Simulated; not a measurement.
# Phonon-limited resistivity of CoPtO2 (R-3m), part 2 of 4

The plan: relax CoPtO2 (R-3m), check its phonons, and, if the lattice is stable, compute its Eliashberg function and ρ(T).

DFT PBE, scalar-relativistic, plane waves, PAW; PAW set soft_1.

So far. Step 2 (Relaxing cell and atoms): The largest force is now 6.9e-5 eV/Å and the largest stress component 0.0071 GPa. Step 3 (Relaxing tightly for phonons): The largest force is now 1.2e-4 eV/Å and the largest stress component 0.0073 GPa, small enough for phonons. The relaxed cell has a = 2.853, c = 17.919 Å (conventional setting).

**4. Resistivity: q 3×3×3, k 9×9×9, scattering 18×18×18**

Phonons, couplings and the Boltzmann equation in one run.

input.yaml reads:

```yaml
crystal:
  lattice:
    - [1.4266996103, 0.823705404, 5.973014243]
    - [-1.4266996103, 0.823705404, 5.973014243]
    - [0.0, -1.6474108081, 5.973014243]
  atoms:
    - { symbol: Co, position: [0.5, 0.5, 0.5] }
    - { symbol: Pt, position: [0.0, 0.0, 0.0] }
    - { symbol: O, position: [0.8876484033, 0.8876484033, 0.8876484033] }
    - { symbol: O, position: [0.1123515967, 0.1123515967, 0.1123515967] }
kpoints:
  mp_grid: { grid: [9, 9, 9] }
hamiltonian:
  xc: pbe
  pseudopotentials: { kind: paw, paw: { folder: soft_1 } }
scf:
  occupations: { method: methfessel_paxton, width: 0.2 }
output:
  eigenvalues: true
phonons:
  method: dfpt
  qmesh: [3, 3, 3]
  temperatures: { t_max: 1000, t_step: 50 }
  qpath:
    path:
      - [[0.0, 0.0, 0.0], [0.5, 0.5, 0.5]]
      - [[0.5, 0.0, 0.0], [0.0, 0.0, 0.0]]
    npoints: 6
  electrical_resistivity:
    mesh: [18, 18, 18]
    temperatures: [20.0, 50.0, 80.0, 100.0, 150.0, 200.0, 273.0, 300.0, 400.0, 500.0, 600.0, 800.0]
  superconductivity: { mesh: [18, 18, 18] }
```

Run with:

```sh
$ dft run input.yaml --threads 16 --pin off --max-ram 92160MiB --backend cuda --events-out ev --progress --plain --runs-dir out --max-vram 78GiB
```

Numbers of over 12 decimals in the logs are rounded to 6 here.

The program printed:

```text
[...]
Crystal: 4 atoms, lattice volume = 42.116 Å³
Basis set: ecut = 420 eV, 835 PW (Γ), exchange–correlation on 90×90×90 points (8 copies of the dense FFT grid, shifted against one another)
Bands: 29, of which v1, the nominal top of the filled ones, is band 24 counted from 1 (23 counted from 0)
Symmetry: 12 space group operations
k-points: 85 of 729
[...]
SCF iter   1: F=—  HF=-18789.698702 eV  |F-HF|=—  |Δ(HF+E_count)|=         —  Δρ=4.33e-1  dr2=9.80e1  ethr=3.10e-3  ⟨swp⟩=4.8  Hψ=8349  notcnv=0
[...]
SCF iter   2: F=—  HF=-18784.767805 eV  |F-HF|=—  |Δ(HF+E_count)|=    4.93e0  S|Δr|=    0.00e0  Δρ=8.34e-2  dr2=1.39e0  ethr=3.10e-3  ⟨swp⟩=3.0  Hψ=6018  notcnv=0
[...]
SCF iter  15: F=-18784.148960 eV  HF=-18784.148960 eV  |F-HF|=0.00e0  |Δ(HF+E_count)|=  1.46e-11  S|Δr|=    0.00e0  Δρ=7.62e-8  dr2=3.38e-12  ethr=1.00e-12  ⟨swp⟩=5.3  Hψ=10303  notcnv=0
SCF 1 converged in 15 iterations: F = -18784.148960 eV  dr2 = 3.38e-12
[...]
phonons: the bands overlap, so this run is a metal and interpolates without the dipole-dipole term. If the crystal is really an insulator or semiconductor, its LO-TO splitting is missing
[...]
NSCF: frozen V_eff on 85 k-points, pencils in batches of 32, up to order 116
[...]
NSCF: frozen V_eff on 85 k-points
[...]
DFPT response loops at q = (0, 0, 0) (fractional): preconditioner auto → Kerker (q_TF=auto, 2.779 Å⁻¹) (partly filled bands, converged f_vac=0.006); β = 1.00, the filter's whole step (`scf.mixing.beta` (0.50) is not read by the response loops under this deck's `scf.mixing.preconditioner`; to damp them name `kerker` or `kerker_dos`, under which they read `scf.mixing.beta`, and type it under 1.00, their step now; both keys bind the ground state too); Anderson in place of MSR1; while a model of the screening serves, it and β = 1 on shorter waves in the place of filter and β
[...]
SCF 2 converged in 15 iterations: F = -18784.148960 eV  dr2 = 3.32e-12
[...]
SCF converged after 15 iterations
[...]
--- Electrical resistivity: potentials and phonons of a 3×3×3 supercell ---
  scattering by harmonic phonons alone, with no dipole-dipole term; scattering by other electrons, impurities, surfaces and spin disorder is left out, and so is spin–orbit coupling
  the resistivity is that of a variational response, whose dependence on the energy is improved iteratively
  at the Fermi level of each mesh (of a tensor a third of its trace):
           mesh   spin    states/(eV spin)  plasma energy (eV)         λ      λ_tr    ħω_log (meV)
       18×18×18                     0.1803              4.1079    0.0638    0.0609          16.030
          9×9×9                     0.3126              3.1902    0.0437    0.0527          19.220
  resistivity on the deck's mesh, µΩ·cm:
     T (K)       trace/3  mesh converged            xx            yy            zz    lowest order   relaxation time
     20.00     1.0974e-1              no     1.7076e-3     1.7076e-3     3.2581e-1       2.5964e-1         1.1493e-1
     50.00      4.3414e0              no     1.6874e-1     1.6874e-1      1.2687e1        7.0600e0          4.3834e0
     80.00      1.3284e1              no     5.6079e-1     5.6078e-1      3.8729e1        1.8401e1          1.3379e1
    100.00      1.9831e1              no     8.3210e-1     8.3210e-1      5.7830e1        2.6321e1          1.9961e1
    150.00      3.6446e1              no      1.4911e0      1.4911e0      1.0635e2        4.6224e1          3.6626e1
    200.00      5.2921e1              no      2.1428e0      2.1428e0      1.5448e2        6.5666e1          5.3112e1
    273.00      7.5673e1              no      3.0890e0      3.0890e0      2.2084e2        9.1836e1          7.5841e1
    300.00      8.3505e1              no      3.4369e0      3.4369e0      2.4364e2        1.0072e2          8.3658e1
    400.00      1.0944e2              no      4.7229e0      4.7229e0      3.1887e2        1.3073e2          1.0954e2
    500.00      1.3084e2              no      6.0423e0      6.0423e0      3.8044e2        1.6050e2          1.3087e2
    600.00      1.4802e2              no      7.3739e0      7.3739e0      4.2932e2        1.9536e2          1.4798e2
    800.00      1.7327e2              no      1.0133e1      1.0133e1      4.9956e2        2.8543e2          1.7278e2
  mean free path at 20 K (of a tensor a third of its trace): 113292 nm by what each carries, 83976 by the Fermi surface alone
[...]
the resistivity times a path that all electrons share, by the Fermi surface of the deck's mesh alone (a third of the trace): 5.065e-14 Ω·m²
  not converged in the mesh (λ; λ_tr; the resistivity at 20 K by 120.08 %; the resistivity at 50 K by 85.01 %; the resistivity at 80 K by 84.66 %; the resistivity at 100 K by 84.13 %; the resistivity at 150 K by 82.80 %; the resistivity at 200 K by 81.65 %; the resistivity at 273 K by 80.13 %; the resistivity at 300 K by 79.60 %; the resistivity at 400 K by 77.60 %; the resistivity at 500 K by 75.56 %; the resistivit [...]
  vibrations of 27 cells: unjudged by the run; compare a larger repeat
  the changes of the potential over all sites missed a rigid shift's by 0.00 % (the site terms' by 0.00 %)
  at the force constants' own smearing the fine mesh and the k-points of their solves give squared frequencies that differ by 7.4 % of the larger at the most, at (0.3333, 0.3333, 0.3333)
--- Superconductivity: potentials and phonons of a 3×3×3 supercell ---
           mesh         λ    ħω_log (meV)  μ* declared at (meV)
       18×18×18    0.0638          16.030               20.713
          9×9×9    0.0437          19.220               32.837
  λ by the species' shares of the modes' patterns: Co 0.0029, Pt 0.0577, O 0.0032
  with the Fermi level up to 83.8 meV (the hardest mode) off, states and modes as they are: density of states 0.1788 to 1.3808 /eV of one spin and cell, λ 0.0530 to 0.2416
  transition temperature on the deck's mesh (K), isotropic and anisotropic, restricted to the Fermi surface (FSR) and over the full bandwidth (FBW), and the last with the density of states resolved in a narrower window:
        μ*   McMillan   Allen–Dynes      iso. FSR      iso. FBW    aniso. FSR    aniso. FBW  narrow window
      0.08          -             -    none_found    none_found    none_found    none_found     none_found
      0.10          -             -    none_found    none_found    none_found    none_found     none_found
      0.12          -             -    none_found    none_found    none_found    none_found     none_found
      0.13          -             -    none_found    none_found    none_found    none_found     none_found
      0.14          -             -    none_found    none_found    none_found    none_found     none_found
      0.16          -             -    none_found    none_found    none_found    none_found     none_found
      0.20          -             -    none_found    none_found    none_found    none_found     none_found
  none_found: no transition down to 0.1 K
  isotope coefficients −∂ln Tc/∂ln M under μ* = 0.13, the force constants as they are, of the isotropic transitions restricted to the Fermi surface and over the full bandwidth: Co - and -, Pt - and -, O - and -
  not converged in the mesh (λ): between neighbouring meshes, the two finest first, λ moves by 31.54 % and the anisotropic transition temperature over the full bandwidth at μ* = 0.13 by nothing (neither mesh has one); converged means that the two finest part by at most 2.00 % and 5.00 %
  vibrations of 27 cells: unjudged by the run; compare a larger repeat
[...]
```

The job ended after 81 s (1 × NVIDIA GB200 with 16 threads of Arm Neoverse V2, shared host; peak memory 4.6 GiB).

The column dr2 measures how far the density is from self-consistency, as an energy; F and HF (Harris–Foulkes) agree once it is small.

Numbers from this step:

```yaml
zero_point_energy: 0.2935 eV/cell
share_of_imaginary_modes_in_the_plain_interpolation_between_solved_wavevectors: 0
highest_frequency_solved_or_plainly_interpolated: 674.9 cm⁻¹
debye_temperature_second_moment: 826 K
resistivity_at_300_k: 83.51 μΩ cm, mean of the axes
coupling_constant_lambda: 0.06383
density_of_states_at_the_fermi_level: 0.1803 states/eV a spin and cell
log_mean_phonon_energy_omega_log: 16.03 meV
transport_coupling_constant_lambda_tr: 0.07611, 0.07611, 0.03035 (xx, yy, zz)
drude_plasma_energy: 5.026, 5.026, 0.3351 eV (xx, yy, zz)
resistivity_times_mean_free_path: 17.62, 17.62, 1484 × 10⁻¹⁶ Ω m² (xx, yy, zz)
second_moment_phonon_energy_omega: 20.71 meV
```

Phonon-limited, linearised Boltzmann equation on a 18x18x18 mesh. Table of resistivity by temperature; values in μΩ cm:

| temperature (K) | along x | along z |
| --- | --- | --- |
| 20 | 0.00171 | 0.326 |
| 50 | 0.169 | 12.7 |
| 80 | 0.561 | 38.7 |
| 100 | 0.832 | 57.8 |
| 150 | 1.49 | 106 |
| 200 | 2.14 | 154 |
| 273 | 3.09 | 221 |
| 300 | 3.44 | 244 |
| 400 | 4.72 | 319 |
| 500 | 6.04 | 380 |
| 600 | 7.37 | 429 |
| 800 | 10.1 | 500 |

By its own test the run is not converged in the mesh. λ = 0.0638 and 83.5 μΩ cm at 300 K. The run's own test puts 80 % between its two finest meshes on the component of the resistivity at 300 K that moves most, so it is not converged. By the run's own test λ moves by 32 % between its two finest scattering meshes.

(Part 2 of 4 ends here.)

[Logs are printed without paths, hosts, clocks, repeated set-up lines and the standing remarks that a program may print on its own settings, such as how far it seeks lower states.]

[Hosts, paths, dates, database ids (printed as entryN), source tags and the programs' standing remarks are cut or masked in the printed files.]
